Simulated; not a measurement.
# Calculated records

```
The alpha-Ga2S3 ferroelectric layer bilayer (AB) between two gates
1.0
     3.60438    0.00000    0.00000
    -1.80219    3.12148    0.00000
     0.00000    0.00000   60.35443
S Ga
6 4
Direct
  0.00000 0.00000 0.37611
  0.33333 0.66667 0.43019
  0.00000 0.00000 0.47451
  0.66667 0.33333 0.52551
  0.00000 0.00000 0.57947
  0.66667 0.33333 0.62389
  0.33333 0.66667 0.39369
  0.66667 0.33333 0.45557
  0.00000 0.00000 0.54298
  0.33333 0.66667 0.60488
# method: plane-wave DFT, PBE-D3(BJ), built-in PAW (and 1 further level or step)
# program: unnamed code
# settings of one run: cutoff 420 eV, 24×24×1 k-mesh, Fermi-Dirac occupations, smearing width 0.05 eV, 2 layers, stack alpha-Ga2S3 ferroelectric layer bilayer (AB), gates two, opposite, displacement field 0, PAW set soft 2, distance from the layer to a gate 6 Å
# cost: 8 runs, 15 min in all on 4 threads of Intel Xeon Platinum 8488C (Sapphire Rapids), shared host (the runs of this entry)
# notes: The program’s warnings: xc potential rough in thin density. Spin-orbit coupling is left out.
# gap with uncharged gates: 0.413 eV
# electrostatic distance between the gates: 10.8 Å
# geometric distance between the gates: 27.0 Å
# gap at 4.34 V/nm: 0.0676 eV
```

[Logs are printed without paths, hosts, clocks, repeated set-up lines and the standing remarks that a program may print on its own settings, such as how far it seeks lower states.]

[Hosts, paths, dates, database ids (printed as entryN), source tags and the programs' standing remarks are cut or masked in the printed files.]

[Maps of the electrostatic potential energy from the program leave out the sawtooth potential of an applied field or a dipole correction, so their vacuum need not be flat; planar profiles and work functions include it.]
